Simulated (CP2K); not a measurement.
The N K edge of hydrogen cyanide dimer was computed by TDDFT (CP2K XAS_TDP, aug-cc-pVDZ, TDA) at these levels: PBE, PBEh(45%) and PBEh(45%) + GW2X. The first three lines of N2 (bonded to C) with a strength over 0.0015, energy in eV and strength:

| run | first | second | third |
| --- | --- | --- | --- |
| 1 | 380.94 (0.031) | 380.96 (0.030) | 382.04 (0.006) |
| 2 | 401.33 (0.108) | 405.98 (0.003) | 406.77 (0.002) |
| 3 | 395.66 (0.109) | 400.31 (0.004) | 401.08 (0.002) |

Which run is which?

Run 1: PBE (0 % exact exchange). Run 2: PBEh(45%) + GW2X (45 % exact exchange). Run 3: PBEh(45%) (45 % exact exchange). Self-interaction lifts the core level, so the uncorrected lines rise with the share of exact exchange. The GW2X run keeps the spacings of its parent: 4.65 eV between the first two lines in run 2, 4.65 eV in run 3. Its shift is +5.67 eV, since the Kohn–Sham level at this share of exchange lies that far above the quasiparticle level.

Wall times of the underlying runs (CP2K, core-level spectrum, C2H2N2, 6 atoms, basis aug-cc-pVDZ), all on 2 threads of Arm Neoverse V1, shared host:

| level | runs | wall time |
| --- | --- | --- |
| PBEh(45%), all-electron | 2 | 16 to 55 s each |
| PBE, all-electron | 1 | 52 s |

[Hosts, paths, dates, database ids (printed as entryN), source tags and the programs' standing remarks are cut or masked in the printed files.]
